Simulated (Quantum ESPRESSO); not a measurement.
# puckered SnS, 1 layer, stepped through biaxial strain, part 5 of 7

What law, if any, do the results for puckered SnS, 1 layer follow against biaxial strain?

Quantum ESPRESSO 7.5; plane-wave DFT, PBE, GBRV ultrasoft pseudopotentials.

So far. Step 6 (Bands along a path, -4 %): Along this path the valence top lies near X and the conduction bottom at Γ. Step 7 (Relaxation with pw.x, -3 %): The relaxation lowers the energy by 12 meV an atom.

### 9. Relaxation with pw.x, 3 %

m7.relax.in reads:

```
&control
  prefix = 'm7.relax'
  outdir = './out'
  pseudo_dir = './pseudo'
  nstep = 40
  forc_conv_thr = 0.0003
  calculation = 'relax'
  tstress = .true.
/
&system
  ibrav = 0
  nat = 4
  ntyp = 2
  ecutwfc = 50
  ecutrho = 250
  occupations = 'smearing'
  smearing = 'fd'
  degauss = 0.002
/
&electrons
  conv_thr = 1e-09
  mixing_beta = 0.4
  electron_maxstep = 120
  mixing_mode = 'plain'
/
&ions
/
ATOMIC_SPECIES
  Sn  118.7100  sn_pbe_v1.4.uspp.F.UPF
  S   32.0600  s_pbe_v1.4.uspp.F.UPF
CELL_PARAMETERS angstrom
  4.33255663907000 0.00000000000000 0.00000000000000
  0.00000000000000 4.16814859218000 0.00000000000000
  0.00000000000000 0.00000000000000 17.63760000000000
ATOMIC_POSITIONS crystal
  Sn  0.032223951400 0.000000000000 0.417620261500
  S   0.467776048600 0.500000000000 0.436210213000
  S   0.967776048600 0.000000000000 0.563789787000
  Sn  0.532223951400 0.500000000000 0.582379738500
K_POINTS automatic
  8 8 1 0 0 0
```

Run with:

```
$ OMP_NUM_THREADS=1 mpirun -n 4 pw.x -nk 4 -in m7.relax.in > m7.relax.out
```

The log of the run:

```text
[banner, memory and clock lines left out]
Program PWSCF v.7.5 starts
[...]
Message from routine setup:
[...]
number of electrons       =        40.00
     number of Kohn-Sham states=           24
     kinetic-energy cutoff     =      50.0000  Ry
     charge density cutoff     =     250.0000  Ry
[...]
number of k points=    25  Fermi-Dirac smearing, width (Ry)=  0.0020
[...]
Dense  grid:   143537 G-vectors     FFT dimensions: (  48,  40, 180)
[...]
negative rho (up, down):  2.813E-04 0.000E+00
     Starting wfcs are   26 randomized atomic wfcs
[...]
negative rho (up, down):  1.059E-04 0.000E+00
[...]
estimated scf accuracy    <       1.33533779 Ry
[...]
negative rho (up, down):  1.915E-04 0.000E+00
[...]
estimated scf accuracy    <       0.11156063 Ry
[...]
negative rho (up, down):  2.760E-04 0.000E+00
[...]
estimated scf accuracy    <       0.01132922 Ry
[...]
negative rho (up, down):  3.664E-04 0.000E+00
[...]
estimated scf accuracy    <       0.00162012 Ry
[...]
negative rho (up, down):  3.735E-04 0.000E+00
[...]
estimated scf accuracy    <       0.00008455 Ry
[...]
negative rho (up, down):  3.884E-04 0.000E+00
[...]
estimated scf accuracy    <       0.00001725 Ry
[...]
negative rho (up, down):  3.939E-04 0.000E+00
[...]
estimated scf accuracy    <       0.00000893 Ry
[...]
negative rho (up, down):  3.972E-04 0.000E+00
[...]
estimated scf accuracy    <       0.00000046 Ry
[...]
negative rho (up, down):  3.986E-04 0.000E+00
[...]
estimated scf accuracy    <       0.00000027 Ry
[...]
negative rho (up, down):  3.993E-04 0.000E+00
[...]
estimated scf accuracy    <       0.00000001 Ry
[...]
negative rho (up, down):  3.999E-04 0.000E+00
[...]
estimated scf accuracy    <          3.8E-09 Ry
[...]
negative rho (up, down):  4.001E-04 0.000E+00
[...]
estimated scf accuracy    <          2.1E-09 Ry
[...]
negative rho (up, down):  4.006E-04 0.000E+00
[...]
the Fermi energy is    -0.3349 ev
!    total energy              =    -366.80258617 Ry
     estimated scf accuracy    <          4.0E-10 Ry
     smearing contrib. (-TS)   =      -0.00000000 Ry
     internal energy E=F+TS    =    -366.80258617 Ry
[...]
one-electron contribution =   -1023.69098022 Ry
     hartree contribution      =     524.13849545 Ry
     xc contribution           =    -102.68338739 Ry
     ewald contribution        =     235.43328600 Ry
     convergence has been achieved in  13 iterations
     negative rho (up, down):  4.006E-04 0.000E+00
[...]
Total force =     0.018868     Total SCF correction =     0.000121
[...]
negative rho (up, down):  4.006E-04 0.000E+00
[...]
negative rho (up, down):  4.003E-04 0.000E+00
[...]
negative rho (up, down):  4.003E-04 0.000E+00
[...]
estimated scf accuracy    <       0.00002179 Ry
[...]
negative rho (up, down):  4.001E-04 0.000E+00
[...]
estimated scf accuracy    <       0.00000243 Ry
[...]
negative rho (up, down):  4.002E-04 0.000E+00
[...]
estimated scf accuracy    <       0.00000062 Ry
[...]
negative rho (up, down):  4.000E-04 0.000E+00
[...]
estimated scf accuracy    <       0.00000007 Ry
[...]
negative rho (up, down):  3.999E-04 0.000E+00
[...]
estimated scf accuracy    <       0.00000001 Ry
[...]
negative rho (up, down):  3.998E-04 0.000E+00
[...]
the Fermi energy is    -0.3317 ev
!    total energy              =    -366.80292251 Ry
     estimated scf accuracy    <          7.8E-10 Ry
     smearing contrib. (-TS)   =      -0.00000000 Ry
     internal energy E=F+TS    =    -366.80292251 Ry
[...]
one-electron contribution =   -1025.32336375 Ry
     hartree contribution      =     524.94820902 Ry
     xc contribution           =    -102.68867423 Ry
     ewald contribution        =     236.26090645 Ry
     convergence has been achieved in   6 iterations
     negative rho (up, down):  3.998E-04 0.000E+00
[...]
Total force =     0.016924     Total SCF correction =     0.000047
[...]
negative rho (up, down):  3.998E-04 0.000E+00
[...]
WARNING: bfgs curvature condition failed, Theta= 0.895
[...]
negative rho (up, down):  3.998E-04 0.000E+00
[...]
negative rho (up, down):  4.000E-04 0.000E+00
[...]
estimated scf accuracy    <       0.00002457 Ry
[...]
negative rho (up, down):  3.999E-04 0.000E+00
[...]
estimated scf accuracy    <       0.00000292 Ry
[...]
negative rho (up, down):  4.000E-04 0.000E+00
[...]
estimated scf accuracy    <       0.00000073 Ry
[...]
negative rho (up, down):  3.999E-04 0.000E+00
[...]
estimated scf accuracy    <       0.00000008 Ry
[...]
negative rho (up, down):  3.998E-04 0.000E+00
[...]
estimated scf accuracy    <       0.00000002 Ry
[...]
negative rho (up, down):  3.998E-04 0.000E+00
[...]
estimated scf accuracy    <          2.1E-09 Ry
[...]
negative rho (up, down):  3.997E-04 0.000E+00
[...]
estimated scf accuracy    <          2.5E-10 Ry
[...]
negative rho (up, down):  3.997E-04 0.000E+00
[...]
estimated scf accuracy    <          7.1E-10 Ry
[...]
negative rho (up, down):  3.997E-04 0.000E+00
[...]
estimated scf accuracy    <          4.6E-11 Ry
[...]
negative rho (up, down):  3.997E-04 0.000E+00
[...]
the Fermi energy is    -0.3266 ev
!    total energy              =    -366.80325820 Ry
     estimated scf accuracy    <          6.7E-13 Ry
     smearing contrib. (-TS)   =      -0.00000000 Ry
     internal energy E=F+TS    =    -366.80325820 Ry
[...]
one-electron contribution =   -1027.02681166 Ry
     hartree contribution      =     525.79280405 Ry
     xc contribution           =    -102.69428167 Ry
     ewald contribution        =     237.12503108 Ry
     convergence has been achieved in  10 iterations
     negative rho (up, down):  3.997E-04 0.000E+00
[...]
Total force =     0.015011     Total SCF correction =     0.000002
[...]
negative rho (up, down):  3.997E-04 0.000E+00
[...]
negative rho (up, down):  3.995E-04 0.000E+00
[...]
negative rho (up, down):  4.001E-04 0.000E+00
[...]
estimated scf accuracy    <       0.00004190 Ry
[...]
negative rho (up, down):  4.003E-04 0.000E+00
[...]
estimated scf accuracy    <       0.00000783 Ry
[...]
negative rho (up, down):  4.005E-04 0.000E+00
[...]
estimated scf accuracy    <       0.00000152 Ry
[...]
negative rho (up, down):  4.005E-04 0.000E+00
[...]
estimated scf accuracy    <       0.00000014 Ry
[...]
estimated scf accuracy    <       0.00010279 Ry
[...]
negative rho (up, down):  4.023E-04 0.000E+00
[...]
estimated scf accuracy    <       0.00001541 Ry
[...]
negative rho (up, down):  4.030E-04 0.000E+00
[...]
estimated scf accuracy    <       0.00000322 Ry
[...]
negative rho (up, down):  4.032E-04 0.000E+00
[...]
estimated scf accuracy    <       0.00000033 Ry
[...]
negative rho (up, down):  4.033E-04 0.000E+00
[...]
estimated scf accuracy    <       0.00000007 Ry
[...]
negative rho (up, down):  4.034E-04 0.000E+00
[...]
estimated scf accuracy    <          6.3E-09 Ry
[...]
negative rho (up, down):  4.034E-04 0.000E+00
[...]
estimated scf accuracy    <          9.9E-10 Ry
[...]
negative rho (up, down):  4.035E-04 0.000E+00
[...]
estimated scf accuracy    <          2.0E-10 Ry
[...]
negative rho (up, down):  4.036E-04 0.000E+00
[...]
the Fermi energy is    -0.2957 ev
!    total energy              =    -366.80420832 Ry
     estimated scf accuracy    <          1.4E-11 Ry
     smearing contrib. (-TS)   =      -0.00000000 Ry
     internal energy E=F+TS    =    -366.80420832 Ry
[...]
one-electron contribution =   -1032.74593060 Ry
     hartree contribution      =     528.62676493 Ry
     xc contribution           =    -102.71404970 Ry
     ewald contribution        =     240.02900704 Ry
     convergence has been achieved in   9 iterations
     negative rho (up, down):  4.036E-04 0.000E+00
[...]
Total force =     0.009533     Total SCF correction =     0.000018
[...]
negative rho (up, down):  4.036E-04 0.000E+00
[...]
negative rho (up, down):  4.023E-04 0.000E+00
[...]
negative rho (up, down):  4.055E-04 0.000E+00
[...]
estimated scf accuracy    <       0.00022299 Ry
[...]
negative rho (up, down):  4.082E-04 0.000E+00
[...]
estimated scf accuracy    <       0.00003684 Ry
[...]
negative rho (up, down):  4.105E-04 0.000E+00
[...]
estimated scf accuracy    <       0.00000680 Ry
[...]
negative rho (up, down):  4.111E-04 0.000E+00
[...]
estimated scf accuracy    <       0.00000098 Ry
[...]
negative rho (up, down):  4.115E-04 0.000E+00
[...]
estimated scf accuracy    <       0.00000019 Ry
[...]
negative rho (up, down):  4.119E-04 0.000E+00
[...]
estimated scf accuracy    <       0.00000002 Ry
[...]
negative rho (up, down):  4.121E-04 0.000E+00
[...]
estimated scf accuracy    <          2.1E-09 Ry
[...]
negative rho (up, down):  4.122E-04 0.000E+00
[...]
estimated scf accuracy    <          3.1E-10 Ry
[...]
negative rho (up, down):  4.123E-04 0.000E+00
[...]
estimated scf accuracy    <          3.1E-10 Ry
[...]
negative rho (up, down):  4.125E-04 0.000E+00
[...]
the Fermi energy is    -0.2558 ev
!    total energy              =    -366.80462225 Ry
     estimated scf accuracy    <          1.4E-11 Ry
     smearing contrib. (-TS)   =      -0.00000000 Ry
     internal energy E=F+TS    =    -366.80462225 Ry
[...]
one-electron contribution =   -1037.23689979 Ry
     hartree contribution      =     530.84991234 Ry
     xc contribution           =    -102.73058633 Ry
     ewald contribution        =     242.31295154 Ry
     convergence has been achieved in  10 iterations
     negative rho (up, down):  4.125E-04 0.000E+00
[...]
Total force =     0.007993     Total SCF correction =     0.000008
[...]
negative rho (up, down):  4.125E-04 0.000E+00
[...]
negative rho (up, down):  4.145E-04 0.000E+00
[...]
negative rho (up, down):  4.151E-04 0.000E+00
[...]
estimated scf accuracy    <       0.00002456 Ry
[...]
negative rho (up, down):  4.155E-04 0.000E+00
[...]
estimated scf accuracy    <       0.00000515 Ry
[...]
negative rho (up, down):  4.156E-04 0.000E+00
[...]
estimated scf accuracy    <       0.00000037 Ry
[...]
negative rho (up, down):  4.155E-04 0.000E+00
[...]
estimated scf accuracy    <       0.00000013 Ry
[...]
negative rho (up, down):  4.156E-04 0.000E+00
[...]
estimated scf accuracy    <       0.00000005 Ry
[...]
negative rho (up, down):  4.156E-04 0.000E+00
[...]
estimated scf accuracy    <          1.5E-09 Ry
[...]
negative rho (up, down):  4.156E-04 0.000E+00
[...]
estimated scf accuracy    <          1.3E-09 Ry
[...]
negative rho (up, down):  4.156E-04 0.000E+00
[...]
estimated scf accuracy    <          4.7E-11 Ry
[...]
negative rho (up, down):  4.157E-04 0.000E+00
[...]
the Fermi energy is    -0.2330 ev
!    total energy              =    -366.80470381 Ry
     estimated scf accuracy    <          1.2E-11 Ry
     smearing contrib. (-TS)   =      -0.00000000 Ry
     internal energy E=F+TS    =    -366.80470381 Ry
[...]
one-electron contribution =   -1038.13154774 Ry
     hartree contribution      =     531.29141748 Ry
     xc contribution           =    -102.73460407 Ry
     ewald contribution        =     242.77003051 Ry
     convergence has been achieved in   9 iterations
     negative rho (up, down):  4.157E-04 0.000E+00
[...]
Total force =     0.007344     Total SCF correction =     0.000009
[...]
negative rho (up, down):  4.157E-04 0.000E+00
[...]
negative rho (up, down):  4.158E-04 0.000E+00
[...]
negative rho (up, down):  4.159E-04 0.000E+00
[...]
estimated scf accuracy    <       0.00001953 Ry
[...]
negative rho (up, down):  4.161E-04 0.000E+00
[...]
estimated scf accuracy    <       0.00000349 Ry
[...]
negative rho (up, down):  4.161E-04 0.000E+00
[...]
estimated scf accuracy    <       0.00000041 Ry
[...]
negative rho (up, down):  4.161E-04 0.000E+00
[...]
estimated scf accuracy    <       0.00000012 Ry
[...]
negative rho (up, down):  4.161E-04 0.000E+00
[...]
estimated scf accuracy    <       0.00000002 Ry
[...]
negative rho (up, down):  4.162E-04 0.000E+00
[...]
estimated scf accuracy    <          1.3E-09 Ry
[...]
negative rho (up, down):  4.162E-04 0.000E+00
[...]
estimated scf accuracy    <          2.5E-10 Ry
[...]
negative rho (up, down):  4.162E-04 0.000E+00
[...]
estimated scf accuracy    <          1.8E-10 Ry
[...]
negative rho (up, down):  4.162E-04 0.000E+00
[...]
the Fermi energy is    -0.2074 ev
!    total energy              =    -366.80478087 Ry
     estimated scf accuracy    <          5.4E-12 Ry
     smearing contrib. (-TS)   =      -0.00000000 Ry
     internal energy E=F+TS    =    -366.80478087 Ry
[...]
one-electron contribution =   -1037.70110517 Ry
     hartree contribution      =     531.07578853 Ry
     xc contribution           =    -102.73441722 Ry
     ewald contribution        =     242.55495299 Ry
     convergence has been achieved in   9 iterations
     negative rho (up, down):  4.162E-04 0.000E+00
[...]
Total force =     0.005083     Total SCF correction =     0.000010
[...]
negative rho (up, down):  4.162E-04 0.000E+00
[...]
negative rho (up, down):  4.137E-04 0.000E+00
[...]
negative rho (up, down):  4.136E-04 0.000E+00
[...]
estimated scf accuracy    <       0.00002532 Ry
[...]
negative rho (up, down):  4.138E-04 0.000E+00
[...]
estimated scf accuracy    <       0.00000239 Ry
[...]
negative rho (up, down):  4.139E-04 0.000E+00
[...]
estimated scf accuracy    <       0.00000051 Ry
[...]
negative rho (up, down):  4.140E-04 0.000E+00
[...]
estimated scf accuracy    <       0.00000006 Ry
[...]
negative rho (up, down):  4.141E-04 0.000E+00
[...]
estimated scf accuracy    <       0.00000001 Ry
[...]
negative rho (up, down):  4.141E-04 0.000E+00
[...]
estimated scf accuracy    <          9.2E-10 Ry
[...]
negative rho (up, down):  4.141E-04 0.000E+00
[...]
estimated scf accuracy    <          1.2E-10 Ry
[...]
negative rho (up, down):  4.142E-04 0.000E+00
[...]
estimated scf accuracy    <          1.1E-10 Ry
[...]
negative rho (up, down):  4.142E-04 0.000E+00
[...]
```

It took 7.6 min on 4 MPI ranks of Arm Neoverse V2, shared host; peak memory 1 GiB.

Step by step:

```
step  energy less that of the first step (eV)  largest force (eV/Å)
   1                                   0.0000                0.3028
   2                                  -0.0046                0.2658
   3                                  -0.0091                0.2282
   4                                  -0.0151                0.1765
   5                                  -0.0221                0.1338
   6                                  -0.0277                0.1194
   7                                  -0.0288                0.1000
   8                                  -0.0299                0.0686
   9                                  -0.0306                0.0252
  10                                  -0.0307                0.0031
```

The atoms that moved most (Å):

```
atom      dx     dy      dz  length
 Sn1   0.052  0.000   0.046   0.069
 Sn4   0.052  0.000  -0.046   0.069
  S2  -0.052  0.000  -0.026   0.058
  S3  -0.052  0.000   0.026   0.058
```

Final coordinates:

```xyz
4
Lattice="4.3326 0.0000 0.0000 0.0000 4.1681 0.0000 0.0000 0.0000 17.6376" Properties=species:S:1:pos:R:3
Sn    0.1916    0.0000    7.4118
S     1.9746    2.0841    7.6678
S     4.1409    0.0000    9.9698
Sn    2.3579    2.0841   10.2258
```

The relaxation lowers the energy by 8 meV an atom.

Numbers from this step:

| Item | Value |
| --- | --- |
| free energy | -4990.6341 eV |
| Fermi energy | -0.1851 eV |

### 10. SCF with pw.x, 3 %

m7.scf.in reads:

```
&control
  prefix = 'm7.scf'
  outdir = './out'
  pseudo_dir = './pseudo'
  calculation = 'scf'
  tprnfor = .true.
/
&system
  ibrav = 0
  nat = 4
  ntyp = 2
  ecutwfc = 40
  ecutrho = 200
  occupations = 'smearing'
  smearing = 'fd'
  degauss = 0.002
  nbnd = 24
/
&electrons
  conv_thr = 1e-09
  mixing_beta = 0.4
  electron_maxstep = 120
  mixing_mode = 'plain'
/
ATOMIC_SPECIES
  Sn  118.7100  sn_pbe_v1.4.uspp.F.UPF
  S   32.0600  s_pbe_v1.4.uspp.F.UPF
CELL_PARAMETERS angstrom
  4.33255663907000 0.00000000000000 0.00000000000000
  0.00000000000000 4.16814859218000 0.00000000000000
  0.00000000000000 0.00000000000000 17.63760000000000
ATOMIC_POSITIONS crystal
  Sn  0.044233885200 0.000000000000 0.420229813000
  S   0.455766114800 0.500000000000 0.434740790300
  S   0.955766114800 0.000000000000 0.565259209700
  Sn  0.544233885200 0.500000000000 0.579770187000
K_POINTS automatic
  8 8 1 0 0 0
```

Run with:

```
$ OMP_NUM_THREADS=1 mpirun -n 4 pw.x -nk 4 -in m7.scf.in > m7.scf.out
```

The log of the run:

```text
[banner, memory and clock lines left out]
Program PWSCF v.7.5 starts
[...]
Message from routine setup:
[...]
number of electrons       =        40.00
     number of Kohn-Sham states=           24
     kinetic-energy cutoff     =      40.0000  Ry
     charge density cutoff     =     200.0000  Ry
[...]
number of k points=    25  Fermi-Dirac smearing, width (Ry)=  0.0020
[...]
Dense  grid:   102709 G-vectors     FFT dimensions: (  40,  36, 160)
[...]
negative rho (up, down):  3.139E-04 0.000E+00
     Starting wfcs are   26 randomized atomic wfcs
[...]
negative rho (up, down):  4.511E-05 0.000E+00
[...]
estimated scf accuracy    <       1.29812024 Ry
[...]
negative rho (up, down):  9.174E-06 0.000E+00
[...]
estimated scf accuracy    <       0.11810383 Ry
[...]
negative rho (up, down):  9.564E-06 0.000E+00
[...]
estimated scf accuracy    <       0.00980033 Ry
[...]
negative rho (up, down):  6.566E-05 0.000E+00
[...]
estimated scf accuracy    <       0.00168942 Ry
[...]
negative rho (up, down):  4.707E-05 0.000E+00
[...]
estimated scf accuracy    <       0.00058536 Ry
[...]
negative rho (up, down):  4.732E-05 0.000E+00
[...]
estimated scf accuracy    <       0.00004114 Ry
[...]
negative rho (up, down):  5.340E-05 0.000E+00
[...]
estimated scf accuracy    <       0.00002318 Ry
[...]
negative rho (up, down):  5.591E-05 0.000E+00
[...]
estimated scf accuracy    <       0.00000446 Ry
[...]
negative rho (up, down):  5.735E-05 0.000E+00
[...]
estimated scf accuracy    <       0.00000008 Ry
[...]
negative rho (up, down):  5.839E-05 0.000E+00
[...]
estimated scf accuracy    <       0.00000005 Ry
[...]
negative rho (up, down):  5.906E-05 0.000E+00
[...]
estimated scf accuracy    <          2.4E-09 Ry
[...]
negative rho (up, down):  5.947E-05 0.000E+00
[...]
estimated scf accuracy    <          3.4E-09 Ry
[...]
negative rho (up, down):  6.010E-05 0.000E+00
[...]
the Fermi energy is    -0.1832 ev
!    total energy              =    -366.79217362 Ry
     estimated scf accuracy    <          1.9E-10 Ry
     smearing contrib. (-TS)   =      -0.00000000 Ry
     internal energy E=F+TS    =    -366.79217362 Ry
[...]
one-electron contribution =   -1035.23344900 Ry
     hartree contribution      =     529.86098164 Ry
     xc contribution           =    -102.72984758 Ry
     ewald contribution        =     241.31014131 Ry
     convergence has been achieved in  13 iterations
     negative rho (up, down):  6.010E-05 0.000E+00
[...]
Total force =     0.000166     Total SCF correction =     0.000037
[...]
```

It took 38 s on 4 MPI ranks; peak memory 0.56 GiB.

Numbers from this step:

```
free energy                          : -4990.4618 eV
Fermi energy                         : -0.1832 eV
valence top, on the run's zero       : -0.9601 eV
conduction bottom, on the run's zero : 0.6678 eV
gap by band count                    : 1.628 eV
```

(Continued in part 6 of 7.)

[Logs are printed without paths, hosts, clocks, repeated set-up lines and the standing remarks that a program may print on its own settings, such as how far it seeks lower states.]

[Hosts, paths, dates, database ids (printed as entryN), source tags and the programs' standing remarks are cut or masked in the printed files.]

[Maps of the electrostatic potential energy from the unnamed code leave out the sawtooth potential of an applied field or a dipole correction, so their vacuum need not be flat; planar profiles and work functions include it.]
